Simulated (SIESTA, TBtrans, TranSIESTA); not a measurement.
# Green-function transport: two Pd(111) faces with their outer planes 4.3 Å apart, part 3 of 4

How does two Pd(111) faces with their outer planes 4.3 Å apart carry current as the voltage rises? The current runs along the third cell vector; the first and last atoms are layers of the leads.

SIESTA 5.4.2, TranSIESTA 5.4.2 and TBtrans 5.4.2; PBE, numerical atomic orbitals (SZP), PseudoDojo norm-conserving files converted to PSML; Green functions with half-infinite leads (the session's first sound run).

So far, conductance (G₀): step 4 (T(E) at 0 V, case first run) 0.134. Also open channels of the lead: step 4 1.37.

In doubt: a PseudoDojo file used here is known to give poor structures and forces, which bears on pressures, cells, forces and phonons.

## 6. Transmission and current under bias, bias 0.1 V

This step: PBE, numerical atomic orbitals (SZP), PseudoDojo norm-conserving files converted to PSML; open system by non-equilibrium Green functions (TBtrans 5.4.2).

The transmission is formed anew from the Hamiltonian under bias, and the current is its integral weighted by the difference of the leads' Fermi functions.

File TBT.fdf:

```
TS.Voltage 0.1 eV
%block TBT.k
  18 0 0 0.0
  0 18 0 0.0
  0 0 1 0.0
%endblock TBT.k
%block TBT.Contour.line
  from -1.02 eV to 1.02 eV
  delta 0.04 eV
  method mid-rule
%endblock TBT.Contour.line
TBT.T.Bulk true
TBT.DOS.Gf true
TBT.T.Eig 0
TBT.Elecs.Eta 0.0001 eV
%include DEV.fdf
```

On the command line:

```console
OMP_NUM_THREADS=1 mpirun -n 4 tbtrans TBT.fdf > main.tbt0.1.out
```

Log:

```text
[set-up: chosen lines alone; mixer, timer, moment and ruler lines and repeats of a warning are left out throughout]
                           *  WELCOME TO TBtrans  *
reinit: Reading from file TBT.fdf
reinit: System Label: DEV
tbt: Number of transport k-points = 164
tbt: Electronic temperature (reference)             =  300.0000 K
tbt: Voltage                                        =    0.1000 Volts
tbt:           >> Electrodes <<
tbt: >> Left
tbt:   Chemical shift                               =    0.050000 eV
tbt:   Electronic temperature                       =  300.000000 K
tbt:   Electrode self-energy imaginary Eta          =  0.1000E-03 eV
tbt: >> Right
tbt:   Chemical shift                               =   -0.050000 eV
tbt:   Electronic temperature                       =  300.000000 K
tbt:   Electrode self-energy imaginary Eta          =  0.1000E-03 eV
ts:              >> TBtrans contour <<
 Left principal cell is perfect!
 Right principal cell is perfect!
Region (6): [A]-device
  [ 4 -- 9 ]
  [ 1 -- 3 ]
  [ 4 -- 6 ]
  [ 10 -- 12 ]
  [ 7 -- 9 ]
Region (4): [TRI] device region
tbt: [memory] sum of electrode and sparse: 2.813 MB
tbt: Estimated file size of DEV.TBT.nc: 5.082 MB
[...]
Currents (ensure entire Fermi function window):
Left -> Right, V [V] / I [A]: 0.100000     V / 0.495940E-06 A
Left -> Right, V [V] / P [W]: 0.100000     V / -.273874E-07 W
```

Run time: 20 s. Hardware: 4 MPI ranks of Arm Neoverse V1, shared host; peak memory 0.18 GiB.

Numbers from this step:

```yaml
transmission_at_the_fermi_level: 0.1256
current: 9.92e-7 A, both spins
```

One spin; bias 0.1 V. The transmission by energy, zero at the mean Fermi level:

energy (eV), transmission and a bar from the least value:
```
   -1.000      0.152 ##############
   -0.920      0.138 ##########
   -0.880      0.146 ############
   -0.800      0.174 ####################
   -0.720      0.209 ##############################
   -0.640      0.206 #############################
   -0.600      0.208 ##############################
   -0.520      0.184 #######################
   -0.440      0.178 #####################
   -0.360      0.181 ######################
   -0.320      0.177 #####################
   -0.240      0.183 #######################
   -0.200      0.185 #######################
   -0.160      0.158 ################
   -0.120      0.166 ##################
   -0.040      0.138 ##########
    0.000      0.126 ######
    0.040      0.117 ####
    0.120      0.111 ##
    0.160      0.105 
    0.240      0.103 
    0.320      0.104 
    0.360      0.105 
    0.440      0.106 #
    0.520      0.108 #
    0.600      0.110 ##
    0.640      0.111 ##
    0.720      0.115 ###
    0.800      0.121 #####
    0.880      0.126 ######
    0.920      0.128 #######
    1.000      0.132 ########
```

The current is 0.992 μA for both spins, so I/V is 0.128 G0. TBtrans prints one spin, half of that. By hand: Landauer's sum over the window from -0.05 to 0.05 eV: T at five even points is 0.140, 0.134, 0.126, 0.120, 0.116, Simpson's rule gives a mean of 0.127, and I ≈ 77.48 µS × 0.127 × 0.1 V = 0.984 μA, with sharp Fermi edges.

## 7. The open system under bias, bias 0.2 V

This step: PBE, numerical atomic orbitals (SZP), PseudoDojo norm-conserving files converted to PSML; open system by non-equilibrium Green functions (TranSIESTA 5.4.2).

The bias moves on to 0.2 V from the last converged density.

File DEV.fdf:

```
SystemLabel DEV
NumberOfAtoms 12
NumberOfSpecies 1
%block ChemicalSpeciesLabel
  1 46 Pd
%endblock ChemicalSpeciesLabel
LatticeConstant 1.0 Ang
%block LatticeVectors
  2.786001 0.000000 0.000000
  1.393000 2.412747 0.000000
  0.000000 0.000000 29.322361
%endblock LatticeVectors
AtomicCoordinatesFormat Ang
%block AtomicCoordinatesAndAtomicSpecies
  0.000000 0.000000 1.137380 1
  1.393000 0.804249 3.412140 1
  2.786001 1.608498 5.686900 1
  0.000000 0.000000 7.961660 1
  1.393000 0.804249 10.236420 1
  2.786001 1.608498 12.511180 1
  0.000000 0.000000 16.811180 1
  1.393000 0.804249 19.085940 1
  2.786001 1.608498 21.360700 1
  0.000000 0.000000 23.635461 1
  1.393000 0.804249 25.910221 1
  2.786001 1.608498 28.184981 1
%endblock AtomicCoordinatesAndAtomicSpecies
XC.Functional GGA
XC.Authors PBE
PAO.BasisSize SZP
PAO.EnergyShift 0.01 Ry
PAO.SplitNorm 0.15
Mesh.Cutoff 300 Ry
ElectronicTemperature 300 K
Spin non-polarized
MaxSCFIterations 120
SCF.MustConverge true
SCF.DM.Tolerance 0.002
SCF.H.Tolerance 0.03 eV
TS.SCF.DM.Tolerance 0.0001
TS.SCF.H.Tolerance 3.675e-04 Ry
SCF.Mixer.Method Pulay
SCF.Mixer.Weight 0.05
SCF.Mixer.History 4
WriteMullikenPop 1
%block kgrid.MonkhorstPack
  10 0 0 0.0
  0 10 0 0.0
  0 0 2 0.0
%endblock kgrid.MonkhorstPack
%block TS.Elecs
  Left
  Right
%endblock TS.Elecs
%block TS.Elec.Left
  HS ELEC.TSHS
  DM-init bulk
  chemical-potential Left
  semi-inf-direction -A3
  electrode-position 1
  bulk true
  Eta 0.0001 eV
  Out-of-core true
  tbt.Out-of-core false
%endblock TS.Elec.Left
%block TS.Elec.Right
  HS ELEC.TSHS
  DM-init bulk
  chemical-potential Right
  semi-inf-direction +A3
  electrode-position end -1
  bulk true
  Eta 0.0001 eV
  Out-of-core true
  tbt.Out-of-core false
%endblock TS.Elec.Right
%block TS.ChemPots
  Left
  Right
%endblock TS.ChemPots
%block TS.ChemPot.Left
  mu V/2
  contour.eq
    begin
      C-Left
      T-Left
    end
%endblock TS.ChemPot.Left
%block TS.Contour.C-Left
  part circle
  from -110.0 eV + V/2 to -10 kT + V/2
  points 40
  method g-legendre
%endblock TS.Contour.C-Left
%block TS.Contour.T-Left
  part tail
  from prev to inf
  points 10
  method g-fermi
%endblock TS.Contour.T-Left
%block TS.ChemPot.Right
  mu -V/2
  contour.eq
    begin
      C-Right
      T-Right
    end
%endblock TS.ChemPot.Right
%block TS.Contour.C-Right
  part circle
  from -110.0 eV - V/2 to -10 kT - V/2
  points 40
  method g-legendre
%endblock TS.Contour.C-Right
%block TS.Contour.T-Right
  part tail
  from prev to inf
  points 10
  method g-fermi
%endblock TS.Contour.T-Right
TS.Elecs.Neglect.Principal true
TS.Contours.Eq.Pole 2.5 eV
%block TS.Contours.nEq
  neq
%endblock TS.Contours.nEq
%block TS.Contour.nEq.neq
  part line
  from -|V|/2 - 5 kT to |V|/2 + 5 kT
  delta 0.02 eV
  method mid-rule
%endblock TS.Contour.nEq.neq
Diag.ParallelOverK true
SaveElectrostaticPotential true
DM.UseSaveDM true
SolutionMethod transiesta
TS.Voltage 0.2 eV
TS.SCF.dQ.Converge false
TS.Contours.nEq.Eta 0.005 eV
```

On the command line:

```console
OMP_NUM_THREADS=1 mpirun -n 4 siesta DEV.fdf > main.scf0.2.out
```

Log:

```text
[...]
initatomlists: Number of atoms, orbitals, and projectors:     12   156   216
siesta: k-grid: Number of k-points = 116
ts: Voltage                                         =    0.2000 Volts
Attempting to read DM, EDM from TSDE file... Succeeded...
InitMesh: MESH = 30 x 30 x 320 = 288000
[...]
iscf     Eharris(eV)        E_KS(eV)     FreeEng(eV)     dDmax    Ef(eV) dHmax(eV)
[...]
ts-scf:   62   -51784.032981   -51784.033882   -51784.033882  0.000054 -6.401259  0.007762
ts-q:   107.735    53.737     0.264    53.737     0.264 -0.686E-03
[...]
ts-scf:   64   -51784.041784   -51784.035516   -51784.035516  0.000090 -6.401259  0.024753
ts-q:   107.735    53.737     0.264    53.737     0.264 -0.375E-03
ts-scf:   65   -51784.030099   -51784.032820   -51784.032820  0.000074 -6.401259  0.004873
[...]
SCF Convergence by DM+H criterion
max |DM_out - DM_in|         :     0.0000742993
max |H_out - H_in|      (eV) :     0.0048734608
     Q(TS) - Q(dev)          :    -0.0003753510
SCF cycle converged after 65 iterations
Total charge                  [Q]  :    215.99962
Excess charge                [dQ]  : -3.75351E-04
siesta:         Total =  -44225.051688
siesta:         Fermi =      -6.401259
Job completed
```

Elapsed: 4.1 min, on 4 MPI ranks; peak memory 0.8 GiB.

Electrostatic, planar mean. Table of potential energy less that at 0 V, bias 0.2 V by z:

| z (Å) | potential energy less that at 0 V, bias 0.2 V (eV) |
| --- | --- |
| 0 | 0.100 |
| 1 | 0.100 |
| 2 | 0.1000 |
| 3 | 0.0997 |
| 4 | 0.0993 |
| 5 | 0.0989 |
| 6 | 0.0984 |
| 7 | 0.0970 |
| 8 | 0.0973 |
| 9 | 0.0900 |
| 10 | 0.0948 |
| 11 | 0.0906 |
| 12 | 0.0930 |
| 13 | 0.0932 |
| 14 | 0.0547 |
| 15 | -0.0263 |
| 16 | -0.0855 |
| 17 | -0.0945 |
| 18 | -0.0900 |
| 19 | -0.0979 |
| 20 | -0.0961 |
| 21 | -0.100 |
| 22 | -0.103 |
| 23 | -0.104 |
| 24 | -0.103 |
| 25 | -0.103 |
| 26 | -0.102 |
| 27 | -0.101 |
| 28 | -0.101 |
| 29 | -0.101 |

The open region is not held to a fixed charge; it ends 3.8e-4 electron under neutrality, which is small. Between means over 1.5 Å inside either lead (below z = 12.5 and above 16.8 Å) the potential energy changes by 91.8 % of the bias.

## 8. Transmission and current under bias, bias 0.2 V

This step: PBE, numerical atomic orbitals (SZP), PseudoDojo norm-conserving files converted to PSML; open system by non-equilibrium Green functions (TBtrans 5.4.2).

TBT.fdf, as its differences from that of step 6:

```diff
@@ -1,2 +1,2 @@
-TS.Voltage 0.1 eV
+TS.Voltage 0.2 eV
 %block TBT.k
```

On the command line:

```console
OMP_NUM_THREADS=1 mpirun -n 4 tbtrans TBT.fdf > main.tbt0.2.out
```

Log:

```text
[set-up: chosen lines alone; mixer, timer, moment and ruler lines and repeats of a warning are left out throughout]
                           *  WELCOME TO TBtrans  *
reinit: Reading from file TBT.fdf
reinit: System Label: DEV
tbt: Number of transport k-points = 164
tbt: Electronic temperature (reference)             =  300.0000 K
tbt: Voltage                                        =    0.2000 Volts
tbt:           >> Electrodes <<
tbt: >> Left
tbt:   Chemical shift                               =    0.100000 eV
[...]
tbt:   Chemical shift                               =   -0.100000 eV
tbt:   Electronic temperature                       =  300.000000 K
tbt:   Electrode self-energy imaginary Eta          =  0.1000E-03 eV
ts:              >> TBtrans contour <<
 Left principal cell is perfect!
 Right principal cell is perfect!
Region (6): [A]-device
  [ 4 -- 9 ]
  [ 1 -- 3 ]
  [ 4 -- 6 ]
  [ 10 -- 12 ]
  [ 7 -- 9 ]
Region (4): [TRI] device region
tbt: [memory] sum of electrode and sparse: 2.813 MB
tbt: Estimated file size of DEV.TBT.nc: 5.082 MB
[...]
Currents (ensure entire Fermi function window):
Left -> Right, V [V] / I [A]: 0.200000     V / 0.976125E-06 A
Left -> Right, V [V] / P [W]: 0.200000     V / -.106068E-06 W
```

It took 20 s on 4 MPI ranks; peak memory 0.18 GiB.

One spin; bias 0.2 V. Transmission against energy, zero at the mean Fermi level:

energy (eV), transmission and a bar from the least value:
```
   -1.000      0.144 ###########
   -0.920      0.166 #################
   -0.880      0.171 ##################
   -0.800      0.161 ################
   -0.720      0.200 ##########################
   -0.680      0.213 ##############################
   -0.600      0.189 ########################
   -0.520      0.192 ########################
   -0.440      0.179 #####################
   -0.320      0.181 #####################
   -0.240      0.179 #####################
   -0.160      0.158 ###############
   -0.040      0.142 ###########
    0.000      0.123 #####
    0.040      0.115 ###
    0.160      0.103 
    0.240      0.103 
    0.320      0.104 
    0.440      0.106 #
    0.520      0.108 #
    0.600      0.110 ##
    0.720      0.114 ###
    0.800      0.120 #####
    0.920      0.128 #######
    1.000      0.132 ########
```

The current is 1.95 μA for both spins, so I/V is 0.126 G0. TBtrans prints one spin, half of that. By hand: Landauer's sum over the window from -0.1 to 0.1 eV: T at five even points is 0.145, 0.141, 0.123, 0.114, 0.107, Simpson's rule gives a mean of 0.126, and I ≈ 77.48 µS × 0.126 × 0.2 V = 1.95 μA, with sharp Fermi edges.

## 9. The open system under bias, bias 0.4 V

This step: PBE, numerical atomic orbitals (SZP), PseudoDojo norm-conserving files converted to PSML; open system by non-equilibrium Green functions (TranSIESTA 5.4.2).

The bias moves on to 0.4 V from the last converged density.

DEV.fdf, as its differences from that of step 7:

```diff
@@ -135,3 +135,3 @@
 SolutionMethod transiesta
-TS.Voltage 0.2 eV
+TS.Voltage 0.4 eV
 TS.SCF.dQ.Converge false
```

On the command line:

```console
OMP_NUM_THREADS=1 mpirun -n 4 siesta DEV.fdf > main.scf0.4.out
```

Log:

```text
[...]
initatomlists: Number of atoms, orbitals, and projectors:     12   156   216
siesta: k-grid: Number of k-points = 116
ts: Voltage                                         =    0.4000 Volts
Attempting to read DM, EDM from TSDE file... Succeeded...
InitMesh: MESH = 30 x 30 x 320 = 288000
[...]
iscf     Eharris(eV)        E_KS(eV)     FreeEng(eV)     dDmax    Ef(eV) dHmax(eV)
[...]
ts-scf:   92   -51784.030491   -51784.028647   -51784.028647  0.000024 -6.401259  0.008482
ts-q:   107.735    53.737     0.264    53.737     0.264 -0.184E-03
[...]
ts-scf:   94   -51784.028289   -51784.029982   -51784.029982  0.000034 -6.401259  0.008266
ts-q:   107.735    53.737     0.264    53.737     0.264 -0.206E-03
ts-scf:   95   -51784.028739   -51784.029368   -51784.029368  0.000051 -6.401259  0.003338
[...]
SCF Convergence by DM+H criterion
max |DM_out - DM_in|         :     0.0000508446
max |H_out - H_in|      (eV) :     0.0033377219
     Q(TS) - Q(dev)          :    -0.0002061488
SCF cycle converged after 95 iterations
Total charge                  [Q]  :    215.99979
Excess charge                [dQ]  : -2.06149E-04
siesta:         Total =  -44225.048236
siesta:         Fermi =      -6.401259
Job completed
```

Run time: 6.3 min. Hardware: 4 MPI ranks; peak memory 0.8 GiB.

Electrostatic, planar mean. Potential energy less that at 0 V, bias 0.4 V against z:

| z (Å) | potential energy less that at 0 V, bias 0.4 V (eV) |
| --- | --- |
| 0 | 0.200 |
| 1 | 0.200 |
| 2 | 0.200 |
| 3 | 0.200 |
| 4 | 0.199 |
| 5 | 0.199 |
| 6 | 0.199 |
| 7 | 0.197 |
| 8 | 0.198 |
| 9 | 0.185 |
| 10 | 0.192 |
| 11 | 0.183 |
| 12 | 0.185 |
| 13 | 0.184 |
| 14 | 0.106 |
| 15 | -0.0551 |
| 16 | -0.175 |
| 17 | -0.195 |
| 18 | -0.183 |
| 19 | -0.195 |
| 20 | -0.189 |
| 21 | -0.194 |
| 22 | -0.198 |
| 23 | -0.200 |
| 24 | -0.201 |
| 25 | -0.200 |
| 26 | -0.201 |
| 27 | -0.201 |
| 28 | -0.201 |
| 29 | -0.201 |

The open region is not held to a fixed charge; it ends 2.1e-4 electron under neutrality, which is small. Between means over 1.5 Å inside either lead (below z = 12.5 and above 16.8 Å) the potential energy changes by 92.8 % of the bias.

## 10. Transmission and current under bias, bias 0.4 V

This step: PBE, numerical atomic orbitals (SZP), PseudoDojo norm-conserving files converted to PSML; open system by non-equilibrium Green functions (TBtrans 5.4.2).

TBT.fdf, as its differences from that of step 8:

```diff
@@ -1,2 +1,2 @@
-TS.Voltage 0.2 eV
+TS.Voltage 0.4 eV
 %block TBT.k
```

On the command line:

```console
OMP_NUM_THREADS=1 mpirun -n 4 tbtrans TBT.fdf > main.tbt0.4.out
```

Log:

```text
[set-up: chosen lines alone; mixer, timer, moment and ruler lines and repeats of a warning are left out throughout]
                           *  WELCOME TO TBtrans  *
reinit: Reading from file TBT.fdf
reinit: System Label: DEV
tbt: Number of transport k-points = 164
tbt: Electronic temperature (reference)             =  300.0000 K
tbt: Voltage                                        =    0.4000 Volts
tbt:           >> Electrodes <<
tbt: >> Left
tbt:   Chemical shift                               =    0.200000 eV
[...]
tbt:   Chemical shift                               =   -0.200000 eV
tbt:   Electronic temperature                       =  300.000000 K
tbt:   Electrode self-energy imaginary Eta          =  0.1000E-03 eV
ts:              >> TBtrans contour <<
 Left principal cell is perfect!
 Right principal cell is perfect!
Region (6): [A]-device
  [ 4 -- 9 ]
  [ 1 -- 3 ]
  [ 4 -- 6 ]
  [ 10 -- 12 ]
  [ 7 -- 9 ]
Region (4): [TRI] device region
tbt: [memory] sum of electrode and sparse: 2.813 MB
tbt: Estimated file size of DEV.TBT.nc: 5.082 MB
[...]
Currents (ensure entire Fermi function window):
Left -> Right, V [V] / I [A]: 0.400000     V / 0.185013E-05 A
Left -> Right, V [V] / P [W]: 0.400000     V / -.393612E-06 W
```

Run time: 20 s. Hardware: 4 MPI ranks; peak memory 0.19 GiB.

One spin; bias 0.4 V. Transmission against energy, zero at the mean Fermi level:

| energy (eV) | transmission |
| --- | --- |
| -1.000 | 0.173 |
| -0.960 | 0.183 |
| -0.880 | 0.177 |
| -0.840 | 0.176 |
| -0.800 | 0.163 |
| -0.720 | 0.146 |
| -0.680 | 0.141 |
| -0.640 | 0.163 |
| -0.600 | 0.198 |
| -0.560 | 0.172 |
| -0.520 | 0.176 |
| -0.440 | 0.202 |
| -0.400 | 0.188 |
| -0.360 | 0.184 |
| -0.280 | 0.158 |
| -0.240 | 0.153 |
| -0.200 | 0.145 |
| -0.120 | 0.133 |
| -0.080 | 0.129 |
| -0.040 | 0.122 |
| 0.000 | 0.115 |
| 0.040 | 0.113 |
| 0.080 | 0.107 |
| 0.120 | 0.111 |
| 0.200 | 0.104 |
| 0.240 | 0.104 |
| 0.280 | 0.104 |
| 0.360 | 0.105 |
| 0.400 | 0.106 |
| 0.440 | 0.106 |
| 0.520 | 0.108 |
| 0.560 | 0.109 |
| 0.640 | 0.112 |
| 0.680 | 0.113 |
| 0.720 | 0.114 |
| 0.800 | 0.116 |
| 0.840 | 0.120 |
| 0.880 | 0.123 |
| 0.960 | 0.129 |
| 1.000 | 0.131 |

The current is 3.70 μA for both spins, so I/V is 0.119 G0. TBtrans prints one spin, half of that.

## 11. The series together

The series side by side:

| bias (V) | current (A, both spins) |
| --- | --- |
| 0.1 | 9.92e-7 |
| 0.2 | 1.95e-6 |
| 0.4 | 3.70e-6 |

The runs together. The transmission by energy, zero at the mean Fermi level:

| energy (eV) | 0.1 | 0.2 | 0.4 |
| --- | --- | --- | --- |
| -1.000 | 0.152 | 0.144 | 0.173 |
| -0.960 | 0.148 | 0.148 | 0.183 |
| -0.880 | 0.146 | 0.171 | 0.177 |
| -0.840 | 0.177 | 0.153 | 0.176 |
| -0.800 | 0.174 | 0.161 | 0.163 |
| -0.720 | 0.209 | 0.200 | 0.146 |
| -0.680 | 0.197 | 0.213 | 0.141 |
| -0.640 | 0.206 | 0.185 | 0.163 |
| -0.600 | 0.208 | 0.189 | 0.198 |
| -0.560 | 0.202 | 0.192 | 0.172 |
| -0.520 | 0.184 | 0.192 | 0.176 |
| -0.440 | 0.178 | 0.179 | 0.202 |
| -0.400 | 0.175 | 0.182 | 0.188 |
| -0.360 | 0.181 | 0.181 | 0.184 |
| -0.280 | 0.180 | 0.169 | 0.158 |
| -0.240 | 0.183 | 0.179 | 0.153 |
| -0.200 | 0.185 | 0.163 | 0.145 |
| -0.120 | 0.166 | 0.151 | 0.133 |
| -0.080 | 0.146 | 0.138 | 0.129 |
| -0.040 | 0.138 | 0.142 | 0.122 |
| 0.000 | 0.126 | 0.123 | 0.115 |
| 0.040 | 0.117 | 0.115 | 0.113 |
| 0.080 | 0.113 | 0.108 | 0.107 |
| 0.120 | 0.111 | 0.106 | 0.111 |
| 0.200 | 0.103 | 0.103 | 0.104 |
| 0.240 | 0.103 | 0.103 | 0.104 |
| 0.280 | 0.104 | 0.104 | 0.104 |
| 0.360 | 0.105 | 0.105 | 0.105 |
| 0.400 | 0.105 | 0.106 | 0.106 |
| 0.440 | 0.106 | 0.106 | 0.106 |
| 0.520 | 0.108 | 0.108 | 0.108 |
| 0.560 | 0.109 | 0.109 | 0.109 |
| 0.640 | 0.111 | 0.112 | 0.112 |
| 0.680 | 0.113 | 0.113 | 0.113 |
| 0.720 | 0.115 | 0.114 | 0.114 |
| 0.800 | 0.121 | 0.120 | 0.116 |
| 0.840 | 0.124 | 0.123 | 0.120 |
| 0.880 | 0.126 | 0.125 | 0.123 |
| 0.960 | 0.130 | 0.130 | 0.129 |
| 1.000 | 0.132 | 0.132 | 0.131 |

[end of part 3 of 4]

[Logs are printed without paths, hosts, clocks, repeated set-up lines and the standing remarks that a program may print on its own settings, such as how far it seeks lower states.]

[Hosts, paths, dates, database ids (printed as entryN), source tags and the programs' standing remarks are cut or masked in the printed files.]

[The hand estimate by Mott's formula is printed only where it lies within 25 % of the full integral.]
